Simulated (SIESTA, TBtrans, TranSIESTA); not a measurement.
# 1 layer of MgO(001) between V(100) leads: electron transport, first of a series

How does the conductance change along a series of junctions, the first being 1 layer of MgO(001) between V(100) leads? The current runs along the third cell vector; the first and last atoms are layers of the leads.

Program: SIESTA 5.4.2, TranSIESTA 5.4.2 and TBtrans 5.4.2. Level of theory: PBE, numerical atomic orbitals (SZP), PseudoDojo norm-conserving files converted to PSML; Green functions with half-infinite leads, in the first sound run; inputs show where later runs differ. Results are calculated unless marked as measured.

Report form: the programs' logs are mostly left out.

## 1. Starting point

The cell holds 19 atoms: 17 V, 1 O and 1 Mg. Its edges and angles: a = 2.990 Å, b = 2.990 Å, c = 28.220 Å, α = 90.0°, β = 90.0°, γ = 90.0°. Regions: left electrode layer, 6 atoms (6 V); scattering region, 7 atoms (5 V, 1 O and 1 Mg); right electrode layer, 6 atoms (6 V). The structure's axis is c.

Structure file:

```xyz
19
Lattice="2.9900 0.0000 0.0000 0.0000 2.9900 0.0000 0.0000 0.0000 28.2200" Properties=species:S:1:pos:R:3 pbc="T T T"
V     0.0000    0.0000    0.7475
V     1.4950    1.4950    2.2425
V     0.0000    0.0000    3.7375
V     1.4950    1.4950    5.2325
V     0.0000    0.0000    6.7275
V     1.4950    1.4950    8.2225
V     0.0000    0.0000    9.7175
V     1.4950    1.4950   11.2125
O     1.4950    1.4950   13.3625
Mg    0.0000    0.0000   13.3625
V     1.4950    1.4950   15.5125
V     0.0000    0.0000   17.0075
V     1.4950    1.4950   18.5025
V     0.0000    0.0000   19.9975
V     1.4950    1.4950   21.4925
V     0.0000    0.0000   22.9875
V     1.4950    1.4950   24.4825
V     0.0000    0.0000   25.9775
V     1.4950    1.4950   27.4725
```

## 2. Bulk run of the lead

First the electrode alone: a periodic run of one principal layer, saved for the self-energies. Its Fermi level is the reference for all that follows.

ELEC.fdf reads:

```
SystemLabel ELEC
NumberOfAtoms 6
NumberOfSpecies 3
%block ChemicalSpeciesLabel
  1 23 V
  2 8 O
  3 12 Mg
%endblock ChemicalSpeciesLabel
LatticeConstant 1.0 Ang
%block LatticeVectors
  2.990000 0.000000 0.000000
  0.000000 2.990000 0.000000
  0.000000 0.000000 8.970000
%endblock LatticeVectors
AtomicCoordinatesFormat Ang
%block AtomicCoordinatesAndAtomicSpecies
  0.000000 0.000000 0.747500 1
  1.495000 1.495000 2.242500 1
  0.000000 0.000000 3.737500 1
  1.495000 1.495000 5.232500 1
  0.000000 0.000000 6.727500 1
  1.495000 1.495000 8.222500 1
%endblock AtomicCoordinatesAndAtomicSpecies
XC.Functional GGA
XC.Authors PBE
PAO.BasisSize SZP
PAO.EnergyShift 0.01 Ry
PAO.SplitNorm 0.15
Mesh.Cutoff 300 Ry
ElectronicTemperature 300 K
Spin non-polarized
MaxSCFIterations 200
SCF.MustConverge true
SCF.DM.Tolerance 0.0001
SCF.H.Tolerance 0.001 eV
SCF.Mixer.Method Pulay
SCF.Mixer.Weight 0.05
SCF.Mixer.History 10
WriteMullikenPop 1
%block kgrid.MonkhorstPack
  10 0 0 0.0
  0 10 0 0.0
  0 0 12 0.0
%endblock kgrid.MonkhorstPack
Diag.ParallelOverK true
TS.HS.Save true
TS.DE.Save true
```

The run is started by

```
> OMP_NUM_THREADS=1 mpirun -n 4 siesta ELEC.fdf > s0.lead.out
```

Elapsed: 17 s, on 4 MPI ranks of Arm Neoverse V1, shared host; peak memory 0.72 GiB.

Numbers from this step:

| Item | Value |
| --- | --- |
| free energy | -12044.1665 eV |
| Fermi energy | -6.342 eV |
| orbitals | 78 |
| largest coupling past the next principal layer | 0 eV |

SIESTA lists orbital radii in bohr. The longest on the lead's atoms, 7.34 bohr, is 3.88 Å, so two such orbitals overlap up to 7.77 Å; the nearest atoms of layers two apart are 10.68 Å apart. The projectors of the pseudopotentials let the Hamiltonian reach a little farther than the overlap.

The open system couples each principal layer to its neighbours alone. The stored Hamiltonian has no element past the next layer.

## 3. Self-consistent junction, 0 V, 19 atoms, case layers 1

This step: PBE, numerical atomic orbitals (SZP), PseudoDojo norm-conserving files converted to PSML; open system by non-equilibrium Green functions (TranSIESTA 5.4.2).

The scattering region is made self-consistent with the leads attached; the density comes from a contour in the complex plane, and the charge is free to flow in or out.

DEV.fdf reads:

```
SystemLabel DEV
NumberOfAtoms 19
NumberOfSpecies 3
%block ChemicalSpeciesLabel
  1 23 V
  2 8 O
  3 12 Mg
%endblock ChemicalSpeciesLabel
LatticeConstant 1.0 Ang
%block LatticeVectors
  2.990000 0.000000 0.000000
  0.000000 2.990000 0.000000
  0.000000 0.000000 28.220000
%endblock LatticeVectors
AtomicCoordinatesFormat Ang
%block AtomicCoordinatesAndAtomicSpecies
  0.000000 0.000000 0.747500 1
  1.495000 1.495000 2.242500 1
  0.000000 0.000000 3.737500 1
  1.495000 1.495000 5.232500 1
  0.000000 0.000000 6.727500 1
  1.495000 1.495000 8.222500 1
  0.000000 0.000000 9.717500 1
  1.495000 1.495000 11.212500 1
  1.495000 1.495000 13.362500 2
  0.000000 0.000000 13.362500 3
  1.495000 1.495000 15.512500 1
  0.000000 0.000000 17.007500 1
  1.495000 1.495000 18.502500 1
  0.000000 0.000000 19.997500 1
  1.495000 1.495000 21.492500 1
  0.000000 0.000000 22.987500 1
  1.495000 1.495000 24.482500 1
  0.000000 0.000000 25.977500 1
  1.495000 1.495000 27.472500 1
%endblock AtomicCoordinatesAndAtomicSpecies
XC.Functional GGA
XC.Authors PBE
PAO.BasisSize SZP
PAO.EnergyShift 0.01 Ry
PAO.SplitNorm 0.15
Mesh.Cutoff 300 Ry
ElectronicTemperature 300 K
Spin non-polarized
MaxSCFIterations 200
SCF.MustConverge true
SCF.DM.Tolerance 0.002
SCF.H.Tolerance 0.03 eV
TS.SCF.DM.Tolerance 0.0001
TS.SCF.H.Tolerance 2.205e-04 Ry
SCF.Mixer.Method Pulay
SCF.Mixer.Weight 0.05
SCF.Mixer.History 10
WriteMullikenPop 1
%block kgrid.MonkhorstPack
  10 0 0 0.0
  0 10 0 0.0
  0 0 2 0.0
%endblock kgrid.MonkhorstPack
%block TS.Elecs
  Left
  Right
%endblock TS.Elecs
%block TS.Elec.Left
  HS ELEC.TSHS
  DM-init bulk
  chemical-potential Left
  semi-inf-direction -A3
  electrode-position 1
  bulk true
  Eta 0.0001 eV
  Out-of-core true
  tbt.Out-of-core false
%endblock TS.Elec.Left
%block TS.Elec.Right
  HS ELEC.TSHS
  DM-init bulk
  chemical-potential Right
  semi-inf-direction +A3
  electrode-position end -1
  bulk true
  Eta 0.0001 eV
  Out-of-core true
  tbt.Out-of-core false
%endblock TS.Elec.Right
%block TS.ChemPots
  Left
  Right
%endblock TS.ChemPots
%block TS.ChemPot.Left
  mu V/2
  contour.eq
    begin
      C-Left
      T-Left
    end
%endblock TS.ChemPot.Left
%block TS.Contour.C-Left
  part circle
  from -100.0 eV + V/2 to -10 kT + V/2
  points 40
  method g-legendre
%endblock TS.Contour.C-Left
%block TS.Contour.T-Left
  part tail
  from prev to inf
  points 10
  method g-fermi
%endblock TS.Contour.T-Left
%block TS.ChemPot.Right
  mu -V/2
  contour.eq
    begin
      C-Right
      T-Right
    end
%endblock TS.ChemPot.Right
%block TS.Contour.C-Right
  part circle
  from -100.0 eV - V/2 to -10 kT - V/2
  points 40
  method g-legendre
%endblock TS.Contour.C-Right
%block TS.Contour.T-Right
  part tail
  from prev to inf
  points 10
  method g-fermi
%endblock TS.Contour.T-Right
TS.Elecs.Neglect.Principal true
TS.Contours.Eq.Pole 2.5 eV
%block TS.Contours.nEq
  neq
%endblock TS.Contours.nEq
%block TS.Contour.nEq.neq
  part line
  from -|V|/2 - 5 kT to |V|/2 + 5 kT
  delta 0.02 eV
  method mid-rule
%endblock TS.Contour.nEq.neq
Diag.ParallelOverK true
SaveElectrostaticPotential true
DM.UseSaveDM true
SolutionMethod transiesta
TS.Voltage 0 eV
TS.SCF.dQ.Converge false
TS.Contours.nEq.Eta 0.005 eV
```

The run is started by

```
> OMP_NUM_THREADS=1 mpirun -n 4 siesta DEV.fdf > s0.scf0.out
```

Run time: 3.4 min. Hardware: 4 MPI ranks; peak memory 0.93 GiB.

This step gave:

| Quantity | Value |
| --- | --- |
| orbitals | 238 |
| excess charge of the open region | -8.91e-4 e |

The open region is not held to a fixed charge; it ends 8.9e-4 electron under neutrality, which is small.

## 4. T(E) at 0 V, 19 atoms, case layers 1

This step: PBE, numerical atomic orbitals (SZP), PseudoDojo norm-conserving files converted to PSML; open system by non-equilibrium Green functions (TBtrans 5.4.2).

T(E) comes from the Green function of the saved Hamiltonian with both leads attached, energy by energy.

TBT.fdf reads:

```
TS.Voltage 0 eV
%block TBT.k
  18 0 0 0.0
  0 18 0 0.0
  0 0 1 0.0
%endblock TBT.k
%block TBT.Contour.line
  from -1.02 eV to 1.02 eV
  delta 0.04 eV
  method mid-rule
%endblock TBT.Contour.line
TBT.T.Bulk true
TBT.DOS.Gf true
TBT.T.Eig 0
TBT.Elecs.Eta 0.0001 eV
%include DEV.fdf
```

The run is started by

```
> OMP_NUM_THREADS=1 mpirun -n 4 tbtrans TBT.fdf > s0.tbt0.out
```

Wall time 1.8 min (4 MPI ranks); peak memory 0.19 GiB.

This step gave:

- transmission at the Fermi level: 0.4542
- open channels of the lead: 2.562
- conductance: 0.4297 G₀
- conductance per area: 3.72e14 S/m²
- thermopower: -12.26 μV/K

One spin. The transmission by energy, zero at the Fermi level:

```csv
energy (eV),transmission
-1.000,0.259
-0.960,0.294
-0.920,0.286
-0.800,0.233
-0.720,0.268
-0.600,0.205
-0.520,0.238
-0.440,0.249
-0.320,0.319
-0.240,0.340
-0.200,0.352
-0.160,0.349
-0.040,0.389
0.000,0.454
0.040,0.458
0.120,0.482
0.160,0.447
0.240,0.409
0.320,0.348
0.440,0.201
0.520,0.227
0.600,0.196
0.720,0.186
0.800,0.150
0.920,0.134
1.000,0.112
```

At the mean Fermi level; k in fractions of b1, b2. Transmission by k, the first 40 of 164 rows:

```csv
k1,k2,weight,t
-0.4444,0,0.006173,0.6784
-0.3889,0,0.006173,0.4728
-0.3333,0,0.006173,0.2334
-0.2778,0,0.006173,1.037
-0.2222,0,0.006173,0.09633
-0.1667,0,0.006173,0.1971
-0.1111,0,0.006173,0.004397
-0.05556,0,0.006173,5.41e-4
0,0,0.003086,1.89e-4
0.5,0,0.003086,1.033
-0.4444,0.05556,0.006173,0.9643
-0.3889,0.05556,0.006173,0.7095
-0.3333,0.05556,0.006173,0.7198
-0.2778,0.05556,0.006173,0.9939
-0.2222,0.05556,0.006173,0.5606
-0.1667,0.05556,0.006173,0.1602
-0.1111,0.05556,0.006173,0.9531
-0.05556,0.05556,0.006173,2.97e-4
0,0.05556,0.006173,5.41e-4
0.05556,0.05556,0.006173,2.97e-4
0.1111,0.05556,0.006173,0.9531
0.1667,0.05556,0.006173,0.1602
0.2222,0.05556,0.006173,0.5606
0.2778,0.05556,0.006173,0.9939
0.3333,0.05556,0.006173,0.7198
0.3889,0.05556,0.006173,0.7095
0.4444,0.05556,0.006173,0.9643
0.5,0.05556,0.006173,1.167
-0.4444,0.1111,0.006173,0.9934
-0.3889,0.1111,0.006173,0.6713
-0.3333,0.1111,0.006173,0.5885
-0.2778,0.1111,0.006173,0.6287
-0.2222,0.1111,0.006173,0.4751
-0.1667,0.1111,0.006173,0.1241
-0.1111,0.1111,0.006173,0.3452
-0.05556,0.1111,0.006173,0.9531
0,0.1111,0.006173,0.004397
0.05556,0.1111,0.006173,0.9531
0.1111,0.1111,0.006173,0.3452
0.1667,0.1111,0.006173,0.1241
```

Mulliken DOS an atom, one spin over height of the atomic layer and energy from the Fermi level.

Ten even steps from '_' (0.0 states/eV) to '@' (11.0 states/eV), each cell a mean:
```
____________
____________
____________
__@@__@@__..
____________
____________
__..__..____
__..__..____
__..__..____
____________
__..________
____________
____________
____________
____________
____________
____________
____________
____________
____________
____________
__________..
```
Columns: height of the atomic layer (Å) from 9.72 to 18.5 (not evenly spaced); rows upwards: energy from the Fermi level (eV) from -1 to 1.

One spin. The open channels of the lead by energy, zero at the Fermi level:

```csv
energy (eV),open channels of the lead
-1.000,2.03
-0.960,1.98
-0.880,2.20
-0.840,2.19
-0.800,2.06
-0.720,2.33
-0.680,2.28
-0.640,2.33
-0.560,2.14
-0.520,2.19
-0.440,2.34
-0.400,2.33
-0.360,2.40
-0.280,2.78
-0.240,2.79
-0.200,2.65
-0.120,2.62
-0.080,2.62
-0.040,2.57
0.000,2.56
0.040,2.41
0.080,2.23
0.120,2.23
0.200,1.99
0.240,1.95
0.280,1.78
0.360,1.59
0.400,1.36
0.440,1.14
0.520,1.13
0.560,1.08
0.640,1.08
0.680,1.01
0.720,0.981
0.800,0.882
0.840,0.882
0.880,0.870
0.960,0.968
1.000,0.968
```

One spin; device region. Table of density of states, device by energy, zero at the Fermi level; read off at these points:

energy (eV), density of states, device (states/eV) and a bar:
```
   -1.000        4.2 ##
   -0.920        4.6 ##
   -0.880        3.9 #
   -0.800        4.0 ##
   -0.720        4.0 #
   -0.640        3.8 #
   -0.600        3.5 #
   -0.520        3.8 #
   -0.440        3.7 #
   -0.360        4.5 ##
   -0.320        3.8 #
   -0.240        3.9 #
   -0.160        3.8 #
   -0.120        3.6 #
   -0.040        4.0 ##
    0.000        4.7 ##
    0.040        4.1 ##
    0.120        3.9 #
    0.160        4.0 ##
    0.240        4.1 ##
    0.320        4.6 ##
    0.360        5.4 ##
    0.440        3.2 #
    0.520        2.5 #
    0.600        1.9 
    0.640        2.1 
    0.720       56.8 ##############################
    0.800        1.3 
    0.880        1.3 
    0.920        1.3 
    1.000        1.2
```

The conductance is 0.430 G0. By hand: With G0 = 2e²/h = 77.48 µS, G = 0.430 × 77.48 µS = 33.3 µS, a resistance of 30.0 kΩ a cell. Mott's formula S = −(π²k²T/3e) d ln T/dE has the factor 7.33 µV/K × eV at 300 K; T(−0.05 eV) = 0.3765 and T(+0.05 eV) = 0.4595 give a slope of 1.99 per eV and S ≈ -14.6 µV/K, against -12.3 from the full integral. Per area that is a resistance of 0.00269 Ω µm², or 2.22 fΩ m² once the contact resistance of the lead's 2.504 channels (thermal mean) is taken off.

## 5. Self-consistent junction, 0 V, 20 atoms, case layers 2

This step: PBE, numerical atomic orbitals (SZP), PseudoDojo norm-conserving files converted to PSML; open system by non-equilibrium Green functions (TranSIESTA 5.4.2).

System of this step: 2 layers of MgO(001) between V(100) leads. The cell holds 20 atoms: 16 V, 2 O and 2 Mg. Its edges and angles: a = 2.990 Å, b = 2.990 Å, c = 28.845 Å, α = 90.0°, β = 90.0°, γ = 90.0°. Regions: left electrode layer, 6 atoms (6 V); scattering region, 8 atoms (4 V, 2 O and 2 Mg); right electrode layer, 6 atoms (6 V). The structure's axis is c.

Changed here: layers 2.

Edit DEV.fdf of step 3 so:

```diff
@@ -1,3 +1,3 @@
 SystemLabel DEV
-NumberOfAtoms 19
+NumberOfAtoms 20
 NumberOfSpecies 3
@@ -12,3 +12,3 @@
   0.000000 2.990000 0.000000
-  0.000000 0.000000 28.220000
+  0.000000 0.000000 28.845000
 %endblock LatticeVectors
@@ -26,11 +26,12 @@
   0.000000 0.000000 13.362500 3
-  1.495000 1.495000 15.512500 1
-  0.000000 0.000000 17.007500 1
-  1.495000 1.495000 18.502500 1
-  0.000000 0.000000 19.997500 1
-  1.495000 1.495000 21.492500 1
-  0.000000 0.000000 22.987500 1
-  1.495000 1.495000 24.482500 1
-  0.000000 0.000000 25.977500 1
-  1.495000 1.495000 27.472500 1
+  0.000000 0.000000 15.482500 2
+  1.495000 1.495000 15.482500 3
+  0.000000 0.000000 17.632500 1
+  1.495000 1.495000 19.127500 1
+  0.000000 0.000000 20.622500 1
+  1.495000 1.495000 22.117500 1
+  0.000000 0.000000 23.612500 1
+  1.495000 1.495000 25.107500 1
+  0.000000 0.000000 26.602500 1
+  1.495000 1.495000 28.097500 1
 %endblock AtomicCoordinatesAndAtomicSpecies
```

The run is started by

```
> OMP_NUM_THREADS=1 mpirun -n 4 siesta DEV.fdf > s1.scf0.out
```

It took 3 min on 4 MPI ranks; peak memory 0.95 GiB.

The open region is not held to a fixed charge; it ends 0.0022 electron under neutrality, which is small. The largest force on an atom between the electrode layers and over 3 Å from them is 1.0 eV/Å, so this geometry lies well off its minimum at this level.

## 6. T(E) at 0 V, 20 atoms, case layers 2

This step: PBE, numerical atomic orbitals (SZP), PseudoDojo norm-conserving files converted to PSML; open system by non-equilibrium Green functions (TBtrans 5.4.2).

TBT.fdf is that of step 4.

The run is started by

```
> OMP_NUM_THREADS=1 mpirun -n 4 tbtrans TBT.fdf > s1.tbt0.out
```

Wall time 1.8 min (4 MPI ranks); peak memory 0.19 GiB.

One spin. Table of transmission by energy, zero at the Fermi level:

```csv
energy (eV),transmission
-1.000,0.0127
-0.920,0.0165
-0.880,0.0170
-0.800,0.0204
-0.720,0.0371
-0.640,0.0381
-0.600,0.0300
-0.520,0.0372
-0.480,0.0545
-0.440,0.0384
-0.400,0.0706
-0.360,0.0525
-0.320,0.0690
-0.280,0.0761
-0.240,0.0588
-0.160,0.0496
-0.120,0.0478
-0.040,0.0593
0.000,0.0570
0.040,0.0511
0.120,0.109
0.160,0.0907
0.240,0.0886
0.320,0.0479
0.360,0.0207
0.440,0.00669
0.520,0.00823
0.600,0.0163
0.640,0.0145
0.720,0.00960
0.800,0.0146
0.880,0.0283
0.920,0.0268
1.000,0.0173
```

The conductance is 0.0569 G0, 0.13 times that of the case layers 1. Per area that is a resistance of 0.0203 Ω µm².

## 7. Self-consistent junction, 0 V, 23 atoms, case layers 3

This step: PBE, numerical atomic orbitals (SZP), PseudoDojo norm-conserving files converted to PSML; open system by non-equilibrium Green functions (TranSIESTA 5.4.2).

System of this step: 3 layers of MgO(001) between V(100) leads. The cell holds 23 atoms: 17 V, 3 O and 3 Mg. Cell: a = 2.990 Å, b = 2.990 Å, c = 32.460 Å, α = 90.0°, β = 90.0°, γ = 90.0°. Regions: left electrode layer, 6 atoms (6 V); scattering region, 11 atoms (5 V, 3 O and 3 Mg); right electrode layer, 6 atoms (6 V). The structure's axis is c.

Changed here: layers 3.

Edit DEV.fdf of step 5 so:

```diff
@@ -1,3 +1,3 @@
 SystemLabel DEV
-NumberOfAtoms 20
+NumberOfAtoms 23
 NumberOfSpecies 3
@@ -12,3 +12,3 @@
   0.000000 2.990000 0.000000
-  0.000000 0.000000 28.845000
+  0.000000 0.000000 32.460000
 %endblock LatticeVectors
@@ -28,10 +28,13 @@
   1.495000 1.495000 15.482500 3
-  0.000000 0.000000 17.632500 1
-  1.495000 1.495000 19.127500 1
-  0.000000 0.000000 20.622500 1
-  1.495000 1.495000 22.117500 1
-  0.000000 0.000000 23.612500 1
-  1.495000 1.495000 25.107500 1
-  0.000000 0.000000 26.602500 1
-  1.495000 1.495000 28.097500 1
+  1.495000 1.495000 17.602500 2
+  0.000000 0.000000 17.602500 3
+  1.495000 1.495000 19.752500 1
+  0.000000 0.000000 21.247500 1
+  1.495000 1.495000 22.742500 1
+  0.000000 0.000000 24.237500 1
+  1.495000 1.495000 25.732500 1
+  0.000000 0.000000 27.227500 1
+  1.495000 1.495000 28.722500 1
+  0.000000 0.000000 30.217500 1
+  1.495000 1.495000 31.712500 1
 %endblock AtomicCoordinatesAndAtomicSpecies
```

The run is started by

```
> OMP_NUM_THREADS=1 mpirun -n 4 siesta DEV.fdf > s2.scf0.out
```

It took 4.9 min on 4 MPI ranks; peak memory 0.99 GiB.

The open region is not held to a fixed charge; it ends 9.0e-4 electron under neutrality, which is small. The largest force on an atom between the electrode layers and over 3 Å from them is 1.0 eV/Å, so this geometry lies well off its minimum at this level.

## 8. Transmission at zero bias, 23 atoms, case layers 3

This step: PBE, numerical atomic orbitals (SZP), PseudoDojo norm-conserving files converted to PSML; open system by non-equilibrium Green functions (TBtrans 5.4.2).

TBT.fdf is that of step 6.

The run is started by

```
> OMP_NUM_THREADS=1 mpirun -n 4 tbtrans TBT.fdf > s2.tbt0.out
```

Wall time 1.8 min (4 MPI ranks); peak memory 0.19 GiB.

One spin. Transmission against energy, zero at the Fermi level:

```csv
energy (eV),transmission
-1.000,9.8e-4
-0.960,0.00111
-0.880,9.8e-4
-0.840,0.00103
-0.800,0.00112
-0.720,9.7e-4
-0.680,0.00106
-0.640,0.00132
-0.560,4.5e-4
-0.520,6.1e-4
-0.440,0.00124
-0.400,0.00468
-0.360,0.00151
-0.280,0.00343
-0.240,0.00232
-0.200,0.00264
-0.120,0.00248
-0.080,0.00306
-0.040,0.00403
0.000,0.00420
0.040,0.00205
0.080,0.00183
0.120,0.0346
0.200,0.0103
0.240,0.0101
0.280,0.0133
0.360,0.00551
0.400,0.0179
0.440,0.00462
0.480,0.0111
0.520,0.00679
0.560,0.00502
0.640,0.00455
0.680,0.00614
0.720,0.0102
0.800,0.0258
0.840,0.0186
0.880,0.0121
0.960,0.00750
1.000,0.00779
```

The conductance is 0.00362 G0, 0.0084 times that of the case layers 1. That is a thermal mean; T at the Fermi level itself gives 0.00420 G0, and T(E) is not smooth near it. Per area that is a resistance of 0.319 Ω µm².

## 9. The junction at zero bias, 24 atoms, case layers 4

This step: PBE, numerical atomic orbitals (SZP), PseudoDojo norm-conserving files converted to PSML; open system by non-equilibrium Green functions (TranSIESTA 5.4.2).

System of this step: 4 layers of MgO(001) between V(100) leads. The cell holds 24 atoms: 16 V, 4 O and 4 Mg. Its edges and angles: a = 2.990 Å, b = 2.990 Å, c = 33.085 Å, α = 90.0°, β = 90.0°, γ = 90.0°. Regions: left electrode layer, 6 atoms (6 V); scattering region, 12 atoms (4 V, 4 O and 4 Mg); right electrode layer, 6 atoms (6 V). The structure's axis is c.

Changed here: layers 4.

Edit DEV.fdf of step 7 so:

```diff
@@ -1,3 +1,3 @@
 SystemLabel DEV
-NumberOfAtoms 23
+NumberOfAtoms 24
 NumberOfSpecies 3
@@ -12,3 +12,3 @@
   0.000000 2.990000 0.000000
-  0.000000 0.000000 32.460000
+  0.000000 0.000000 33.085000
 %endblock LatticeVectors
@@ -30,11 +30,12 @@
   0.000000 0.000000 17.602500 3
-  1.495000 1.495000 19.752500 1
-  0.000000 0.000000 21.247500 1
-  1.495000 1.495000 22.742500 1
-  0.000000 0.000000 24.237500 1
-  1.495000 1.495000 25.732500 1
-  0.000000 0.000000 27.227500 1
-  1.495000 1.495000 28.722500 1
-  0.000000 0.000000 30.217500 1
-  1.495000 1.495000 31.712500 1
+  0.000000 0.000000 19.722500 2
+  1.495000 1.495000 19.722500 3
+  0.000000 0.000000 21.872500 1
+  1.495000 1.495000 23.367500 1
+  0.000000 0.000000 24.862500 1
+  1.495000 1.495000 26.357500 1
+  0.000000 0.000000 27.852500 1
+  1.495000 1.495000 29.347500 1
+  0.000000 0.000000 30.842500 1
+  1.495000 1.495000 32.337500 1
 %endblock AtomicCoordinatesAndAtomicSpecies
```

The run is started by

```
> OMP_NUM_THREADS=1 mpirun -n 4 siesta DEV.fdf > s3.scf0.out
```

Elapsed: 3.6 min, on 4 MPI ranks; peak memory 0.98 GiB.

The open region is not held to a fixed charge; it ends 0.0026 electron under neutrality, which is small.

(Part 1 of 2 ends here.)

[Logs are printed without paths, hosts, clocks, repeated set-up lines and the standing remarks that a program may print on its own settings, such as how far it seeks lower states.]

[Hosts, paths, dates, database ids (printed as entryN), source tags and the programs' standing remarks are cut or masked in the printed files.]
